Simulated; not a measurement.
**Magnetic state of 1 ML Cr on Ru(0001), fcc site, 1 substrate layers from several starts**

Does 1 ML Cr on Ru(0001), fcc site, 1 substrate layers prefer parallel or opposed moments?

Calculated with an electronic-structure code; PBE; plane-wave spin-polarised DFT, collinear, PAW, relaxation of atoms; PAW set soft_1.

## 1. Set-up

The cell holds 2 atoms: 1 Ru and 1 Cr. Cell: a = 2.706 Å, b = 2.706 Å, c = 16.119 Å, α = 90.0°, β = 90.0°, γ = 120.0°. pseudomorphic film on a typed substrate lattice, hard-sphere layer spacings, unrelaxed, 14 A of vacuum. Vacuum lies along c.

## 2. Coarse relaxation

The atoms that the input leaves free are moved downhill until their forces fall under the threshold; the cell stays fixed.

The input, input.yaml:

```yaml
crystal:
  lattice:
    - [2.7058, 0.0, 0.0]
    - [-1.3529, 2.343292, 0.0]
    - [0.0, 0.0, 16.119366]
  atoms:
    - { symbol: Ru, position: [0.0, 0.0, 0.43426] }
    - { symbol: Cr, position: [0.666667, 0.333333, 0.56574], spin: 2.5 }
magnetization:
  spin_polarized: true
kpoints:
  mp_grid: { grid: [10, 10, 1] }
hamiltonian:
  xc: pbe
  pseudopotentials: { kind: paw, paw: { folder: soft_1 } }
scf:
  occupations: { method: fermi_dirac, width: 0.05 }
  lower_state_search: "off"
relax:
  adjacent_minimum: "off"
  f_tol: 0.05
  max_steps: 40
```

The run is started by

```bash
$ dft run input.yaml --threads 4 --pin off --max-ram 8192MiB --backend cpu --events-out ev --progress --plain --runs-dir out
```

Then come: relaxation; run 1 (ferro +); start 2: antiferro q=(0,1/2,0) +−; ranking. Settings of the main run: cutoff 420 eV, 14×14×1 k-mesh, Fermi-Dirac occupations, smearing width 0.05 eV, start orbitals atoms, PAW set soft 1.

**Question.** What will these runs give for the largest site moment in that state?

Of the runs that finished, the antiferromagnetic state from the start «antiferro q=(0,1/2,0) +−» lies lowest, with moments up to 1.53 μB, 33 meV a magnetic atom below the next, a non-magnetic state. That difference is the free energy gained by forming the moments at this smearing; at zero width it is larger. 1 of 2 starts lost or turned typed moments, so their energies belong to the state reached, not the one typed.

| Property | Result |
| --- | --- |
| lowest state found | antiferromagnetic (started as antiferro q=(0,1/2,0) +−) |
| largest site moment in that state | 1.53 μB |
| net moment a cell in that state | 0 μB |
| next state | non-magnetic, 33.2 meV a magnetic atom higher |

A coupling run on the lowest state with moments reads a negative rotation (-6.9 meV a cell at q = (0.33, -0.33, 0.00) of its cell, a point of a coarse mesh), so another order, collinear or not, may lie lower; for orders in the ranking the self-consistent energies outweigh this reading.

[Logs and program files are shortened in this print: banners, set-up blocks, solver, clock and traceback lines can be left out without a mark of their own.]

Measured cost of this study's runs, whether or not they are used above (PBE, spin-polarised, CrRu, cutoff 420 eV), all on 4 threads of Arm Neoverse V2, shared host:

| run | atoms | k-mesh | wall time |
| --- | --- | --- | --- |
| relaxation of atoms | 2 | 10×10×1 | 9.1 s |
| relaxation of atoms | 2 | 14×14×1 | 10 s |
| SCF | 2 | 14×14×1 | 3.9 s |
| SCF | 4 | 14×7×1 | 27 s |
| SCF, exchange couplings and bands, from a saved state | 4 | 14×7×1 | 8.5 min |

Each time is that of one step. Some steps read the files of earlier runs, which need not all be listed here.

[Logs are printed without paths, hosts, clocks, repeated set-up lines and the standing remarks that a program may print on its own settings, such as how far it seeks lower states.]

[Hosts, paths, dates, database ids (printed as entryN), source tags and the programs' standing remarks are cut or masked in the printed files.]

[Where a cell is said to come from a database of computed structures, the database is the Materials Project.]
